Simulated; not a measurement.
Records of electronic-structure calculations.

## Lattice dynamics of NaI (model cell, started as CsCl type)

It takes space group Pm-3m (No. 221, cubic). The conventional cell has a = 3.988 Å, b = 3.988 Å, c = 3.988 Å, α = 90.00°, β = 90.00°, γ = 90.00°. Na has 8 I at 3.45 Å nearest. Nearest to I lie 8 Na at 3.45 Å. Farther neighbours and most contacts between anions are not listed.

```
method                                                  : DFT PBEsol, scalar-relativistic, plane waves, PAW; PAW set soft_1
program                                                 : unnamed code
settings of one run                                     : cutoff 420 eV, 12×12×12 k-mesh, 4×4×4 q-mesh, fixed occupations, PAW set soft 1
cost                                                    : 7 runs, 6.4 min in all on 4 threads of AMD EPYC 7R13 (Zen 3), shared host (the runs of this entry)
notes                                                   : The structure was built from a prototype and need not be the compound’s stable phase. The program’s warnings: vibrations at or below zero. Spin-orbit coupling is left out, which can matter for the heavy elements here. The PAW files were made for PBE and serve the other functionals too. The starting cell was built on a prototype and not taken from a measurement, so the phase need not exist. With the macroscopic field of the longitudinal modes the top of the zone-centre spectrum lies at 145 cm⁻¹, against 53 cm⁻¹ without it. These are harmonic frequencies at zero temperature: [rest of the remark cut]
space group after relaxation (within 0.01 Å)            : Pm-3m
volume per atom                                         : 31.7 Å³
gap on the k-mesh                                       : 2.27 eV
highest optical mode at the zone centre (no LO-TO term) : 53.2 cm⁻¹
top of the zone-centre spectrum with the field          : 145 cm⁻¹
lowest optical zone-centre mode                         : 53.2 cm⁻¹
mean high-frequency dielectric constant                 : 3.84
mean static dielectric constant                         : 28.5
largest Born charge (third of the trace)                : 1.32 e
lowest mode on the q mesh (acoustic modes at Γ apart)   : -50.4 cm⁻¹
highest frequency on the path or at a solved wavevector : 166 cm⁻¹
imaginary modes on the 4×4×4 q mesh                     : yes
```

Modes are clearly imaginary (beyond 10i cm⁻¹) at 5 of the 10 irreducible wavevectors, most at q = (0, -0.5, -0.5) (50.4i cm⁻¹), so this structure is not a minimum of the energy. Without the field, the optical modes at Γ form one degenerate level at 53 cm⁻¹.

[Logs are printed without paths, hosts, clocks, repeated set-up lines and the standing remarks that a program may print on its own settings, such as how far it seeks lower states.]

[Hosts, paths, dates, database ids (printed as entryN), source tags and the programs' standing remarks are cut or masked in the printed files.]
